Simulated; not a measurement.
# Simulated STM of V monolayer on Ir(111), started ferromagnetic, part 3 of 3

What would an STM show on V monolayer on Ir(111), started ferromagnetic at several biases?

Plane-wave DFT, PBE, built-in PAW (the session's first sound run).

So far. Step 2 (Relaxation): The work function of the upper face is 4.72 eV.

## Step 3: Images and spectra (continued)

Level of this step: plane-wave DFT, PBE, built-in PAW; Tersoff-Hamann images.

Band density in the ca plane at fractional y = 0.000, with atoms of Ir and V within 0.2 Å of it.

Values in Å⁻³, 8 rows by 16 columns, each cell a mean:
```
0.01 0.01 0.07 0.03 0.01 0.01 0.00 0.01 0.06 0.16 0.01 0.00 0.00 0.00 0.00 0.00
0.04 0.01 0.01 0.01 0.03 0.02 0.01 0.02 0.01 0.03 0.01 0.00 0.00 0.00 0.00 0.00
0.03 0.01 0.03 0.01 0.03 0.02 0.01 0.02 0.02 0.05 0.01 0.00 0.00 0.00 0.00 0.00
0.01 0.01 0.08 0.03 0.00 0.00 0.00 0.00 0.08 0.22 0.01 0.00 0.00 0.00 0.00 0.00
0.01 0.01 0.07 0.03 0.01 0.01 0.00 0.01 0.06 0.16 0.01 0.00 0.00 0.00 0.00 0.00
0.04 0.01 0.01 0.01 0.03 0.02 0.01 0.02 0.01 0.03 0.01 0.00 0.00 0.00 0.00 0.00
0.03 0.01 0.03 0.01 0.03 0.02 0.01 0.02 0.02 0.05 0.01 0.00 0.00 0.00 0.00 0.00
0.01 0.01 0.08 0.03 0.00 0.00 0.00 0.00 0.08 0.22 0.01 0.00 0.00 0.00 0.00 0.00
```
Columns run along c (16.0 Å, from fractional 0.32 to 0.94 of the cell), rows up along a (5.4 Å). Atoms in or near the plane, at fractional coordinates: Ir at (0.41, 0.00), Ir at (0.41, 0.50), V at (0.67, 0.00), V at (0.67, 0.50).

Band density in the ca plane at fractional y = 0.000, with atoms of Ir and V within 0.2 Å of it.

Ten steps, logarithmic in the rise over the least value, from '0' (0.0 Å⁻³) to '9' (1.7 Å⁻³), each cell a mean:
```
11112566641011100011123589752110000000000000
33212455531123211122222356543210000000000000
44421122211344321234432234433210000000000000
45421111111344321234432234433210000000000000
33321344321233321133322345443210000000000000
22112565541112210112123478642110000000000000
11112566541001000001123589852110000000000000
11112566641011100011123589752110000000000000
33212455531123211122222356543210000000000000
44421122211344321234432234433210000000000000
45421111111344321234432234433210000000000000
33321344321233321133322345443210000000000000
22112565541112210112123478642110000000000000
11112566541001000001123589852110000000000000
```
Columns run along c (16.0 Å, from fractional 0.32 to 0.94 of the cell), rows up along a (5.4 Å). Atoms in or near the plane, at fractional coordinates: Ir at (0.41, 0.00), Ir at (0.41, 0.50), V at (0.67, 0.00), V at (0.67, 0.50).

By hand: a state at energy E under a flat barrier decays with κ = 0.512 √(barrier in eV) Å⁻¹. For the window at +0.3 V the mean barrier is 4.57 − (+0.15) = 4.42 eV, so κ = 1.08 Å⁻¹ for states at the zone centre; the fit gives 1.07 Å⁻¹. The two agree.

Over the biases and setpoints the corrugation runs from 0.0083 to 0.059 Å.

## Step 4: A changed input

A run with a changed input: it repeats the earlier run that gave the images with kpoints.mp_grid.grid from [12, 24, 1] to [3, 6, 1]; its output block differs too.

File input.yaml:

```yaml
crystal:
  lattice:
    - [5.4305800795, 0.0, 0.0]
    - [1.3576450199, 2.3515101531, 0.0]
    - [0.0, 0.0, 25.8681001348]
  atoms:
    - { symbol: Ir, position: [0.33333333, 0.66666667, 0.3285900378] }
    - { symbol: Ir, position: [0.83333333, 0.66666667, 0.3285900378] }
    - { symbol: Ir, position: [0.0, 0.0, 0.4142950189] }
    - { symbol: Ir, position: [0.5, 0.0, 0.4142950189] }
    - { symbol: Ir, position: [0.1666666655, 0.3333333345, 0.4997075925] }
    - { symbol: Ir, position: [0.6666666655, 0.3333333345, 0.4997075925] }
    - { symbol: Ir, position: [0.3333333295, 0.6666666705, 0.5901673558] }
    - { symbol: Ir, position: [0.8333333295, 0.6666666705, 0.5901673558] }
    - { symbol: V, position: [-2.0e-09, 2.0e-09, 0.6712171632], spin: 3.0 }
    - { symbol: V, position: [0.499999998, 2.0e-09, 0.6712171632], spin: 3.0 }
magnetization:
  spin_polarized: true
kpoints:
  mp_grid: { grid: [3, 6, 1] }
hamiltonian:
  xc: pbe
scf:
  occupations: { method: fermi_dirac, width: 0.05 }
  convergence: { dr2_threshold: 1.0e-09 }
  n_extra_bands: 22
efield:
  axis: 3
  dipole_correction: true
  ramp_position: 0.97
  ramp_width: 0.06
output:
  band_densities: [{ e_range: [-1.0, 0] }, { e_range: [0, 1.0] }]
  write_potential: true
  write_density: true
  volumetric_format: npy
```

On the command line:

```bash
$ dft run input.yaml --threads 4 --pin off --max-ram 6144MiB --backend cpu --events-out ev --progress --plain --runs-dir out
```

Numbers of over 12 decimals in the logs are rounded to 6 here.

Log:

```text
[...]
Crystal: 10 atoms, lattice volume = 330.337 Å³
Basis set: ecut = 420 eV, 6445 PW (Γ)
Bands: 103, of which v1, the nominal top of the filled ones, is band 81 counted from 1 (80 counted from 0)
Symmetry: 4 space group operations
k-points: 8 of 18 (time reversal used)
[...]
Starting moments: Σ|m| = 6 μB on 2 of 10 sites
[...]
SCF iter   1: F=—  HF=-101307.619372 eV  |F-HF|=—  |Δ(HF+E_count)|=         —  Δρ=5.78e-2 (↑5.78e-2 ↓4.84e-2)  dr2=3.94e1  dr2_m=7.36e0  M=1.509 μB ∫|m|=1.935 μB  β_m=0.40  ethr=3.10e-3  p=-0.000 e·Å  D=-2.61e-7 V/Å  ΔV_dip=0.00 eV  dr2_dipole=1.26e1  V_vac-E_F(+/−)=6.81/6.81 eV  ⟨swp⟩=8.0  Hψ=7054  notcnv=0  defer=18
[...]
SCF iter  17: F=-101303.719142 eV  HF=-101303.719142 eV  |F-HF|=2.04e-10  |Δ(HF+E_count)|=   1.15e-9  Δρ=1.59e-7 (↑9.27e-8 ↓1.59e-7)  dr2=1.67e-10  dr2_m=2.49e-11  M=1.270 μB ∫|m|=1.751 μB  ethr=1.00e-12  p=0.064 e·Å  D=3.50e-2 V/Å  ΔV_dip=-0.90 eV  dr2_dipole=1.69e-13  V_vac-E_F(+/−)=4.55/5.45 eV  ⟨swp⟩=11.3  Hψ=7274  notcnv=0
SCF 1 converged in 17 iterations: F = -101303.719142 eV  dr2 = 1.67e-10
[...]
Symmetry: 2 space group operations
[...]
SCF iter   4: F=—  HF=-101303.726785 eV  |F-HF|=—  |Δ(HF+E_count)|=   1.02e-1  Δρ=1.90e-3 (↑1.59e-3 ↓1.90e-3)  dr2=8.18e-1  dr2_m=6.17e-4  M=1.285 μB ∫|m|=1.752 μB  ethr=6.47e-7  p=0.069 e·Å  D=3.79e-2 V/Å  ΔV_dip=-0.98 eV  dr2_dipole=3.40e-1  V_vac-E_F(+/−)=4.49/5.47 eV  ⟨swp⟩=1.0  Hψ=5845  notcnv=0
[...]
SCF converged after 17 iterations
Magnetization: 1.2704 μB (81.6352 up, 80.3648 down)
Absolute magnetization: 1.7522 μB (∫|ρ↑−ρ↓|, with the PAW one-centre terms)
[...]
Per-site moments (μB) at R_I (Å): [(-0.016549, 1.120057), (-0.016549, 1.120057), (-0.015908, 1.117511), (-0.015908, 1.117511), (-0.00617551, 1.117511), (-0.00617551, 1.117511), (-0.063993, 1.079880), (-0.063993, 1.079880), (0.487469, 1.079880), (0.487469, 1.079880)]
Free energy (F): -101303.719142 eV
[...]
Internal energy: -101303.609139 eV  (E = F + TS)
E sigma→0 (E₀):  -101303.664141 eV
Entropy (-TS):   -0.110003 eV (-11.000 meV/atom)
Fermi energy:    7.330078 eV
Dipole field:    D = 0.034983 V/Å  (p = 0.063864 e·Å, saw-weighted, corrected)
Work function:   Φ+ = 4.5487 eV   Φ− = 5.4537 eV
[...]
--- Band table (eV; the first three rows and the last of 16) ---
  k-point 0 ↑: bands = [... 77 lower, 6.8893, 7.0510, 7.0510, 7.2678, 7.4063, 7.8416, 7.8637, 7.8637, ... 18 higher]
  k-point 1 ↑: bands = [... 77 lower, 6.4552, 6.7364, 6.7608, 6.9118, 6.9564, 7.1279, 7.2737, 7.6051, ... 18 higher]
  k-point 2 ↑: bands = [... 77 lower, 6.9118, 7.0498, 7.2487, 7.2737, 7.4860, 7.6975, 7.7510, 7.7910, ... 18 higher]
  k-point 7 ↓: bands = [... 77 lower, 6.6266, 6.8569, 6.8569, 7.2680, 7.2680, 7.2981, 7.2981, 7.5896, ... 18 higher]
--- Band densities, each state counted as filled ---
  window                                       electrons  max residual (eV)  cut levels
  e_range: [-1, 0]                   7.722222 + 7.111111             2.8e-6           0
  e_range: [0, 1]                    5.611111 + 5.611111             5.0e-4           0
```

Run time: 93 s. Hardware: 4 threads of Arm Neoverse V2, shared host; peak memory 1.7 GiB.

| quantity | this run | earlier run | difference |
| --- | --- | --- | --- |
| work function, upper face (eV) | 4.549 | 4.574 | -0.025 |
| work function, lower face (eV) | 5.454 | 5.482 | -0.028 |
| dipole along the normal (e·Å) | 0.06386 | 0.06408 | -2.1e-4 |
| total moment (μB) | 1.270 | 1.263 | 0.0076 |
| decay constant at -1 V (Å⁻¹) | 1.154 | 1.148 | 0.0057 |
| corrugation at -1 V, setpoint from 3.5 Å (Å) | 0.03724 | 0.03350 | 0.0037 |
| corrugation at -1 V, setpoint from 3.5 Å, polarised tip (Å) | 0.03364 | 0.02843 | 0.0052 |
| decay constant at +1 V (Å⁻¹) | 1.074 | 1.088 | -0.014 |
| corrugation at +1 V, setpoint from 3.5 Å (Å) | 0.008070 | 0.008321 | -2.5e-4 |

What moves beyond 0.01 in its unit (for the dipole 0.5 % and 5e-5 e·Å, for corrugations under 0.1 Å a tenth of their size): work function, lower face (-0.0283 eV), work function, upper face (-0.0253 eV), corrugation at -1 V, setpoint from 3.5 Å, polarised tip (+0.0052 Å), decay constant at +1 V (-0.0145 Å⁻¹) and corrugation at -1 V, setpoint from 3.5 Å (+0.00374 Å).

The change shows in the results, which are not taken further.

## Step 5: A changed input

Another changed input: it repeats the earlier run that gave the images with total_charge to -1; its output block differs too.

Changes to input.yaml since step 4:

```diff
@@ -19,3 +19,3 @@
 kpoints:
-  mp_grid: { grid: [3, 6, 1] }
+  mp_grid: { grid: [12, 24, 1] }
 hamiltonian:
@@ -36 +36,2 @@
   volumetric_format: npy
+total_charge: -1
```

Log:

```text
Error: efield: with total_charge ≠ 0 without external_charges — the saw-weighted dipole of a charged cell depends on the ramp position (the isolated-slab reference a dipole correction restores does not exist for a charged slab), so the field energy is ill-defined under the jellium convention; neutralise the cell or drop the efield: block, which crystal.periodic lets a charged slab do
```

It took 0.02 s on 4 threads; peak memory 0.032 GiB.

The input was rejected at the start.

The program's message: “Error: efield: with total_charge ≠ 0 without external_charges — the saw-weighted dipole of a charged cell depends on the ramp position (the isolated-slab reference a dipole correction restores does no …”

## Step 6: Outcome

```json
{
 "work function": "4.57 eV",
 "filled states, sample bias -0.3 V, setpoint the mean density at 3.5 Å": "corrugation 0.059 Å, highest over Ir",
 "filled states, sample bias -1 V, setpoint the mean density at 3.5 Å": "corrugation 0.033 Å, highest over Ir",
 "filled states, sample bias -2 V, setpoint the mean density at 3.5 Å": "corrugation 0.036 Å, highest over Ir",
 "empty states, sample bias +0.3 V, setpoint the mean density at 3.5 Å": "corrugation 0.019 Å, highest over Ir",
 "empty states, sample bias +1 V, setpoint the mean density at 3.5 Å": "corrugation 0.0083 Å, too flat to name a site",
 "empty states, sample bias +2 V, setpoint the mean density at 3.5 Å": "corrugation 0.038 Å, highest over V"
}
```

**Reading.** The bright spots lie over Ir in the filled states and over Ir or, by bias and height, over V in the empty states, with corrugations from 0.0083 to 0.059 Å. Between 3 and 5 Å the density falls as exp(−2κz) with κ from 1.07 to 1.18 Å⁻¹, so the current drops by a factor of 8.5 to 11 per ångström. A spin-polarised tip changes the corrugation; over all biases run the largest change is from 0.038 to 0.054 Å. The Tersoff-Hamann model takes an s-wave tip and leaves out forces between tip and sample. The in-plane cell was held at the value typed in, not relaxed. The magnetic order is the one reached from the typed start; other orders were not compared. Spin-orbit coupling is left out, which matters for the bands of elements this heavy.

[Logs are printed without paths, hosts, clocks, repeated set-up lines and the standing remarks that a program may print on its own settings, such as how far it seeks lower states.]

[Hosts, paths, dates, database ids (printed as entryN), source tags and the programs' standing remarks are cut or masked in the printed files.]
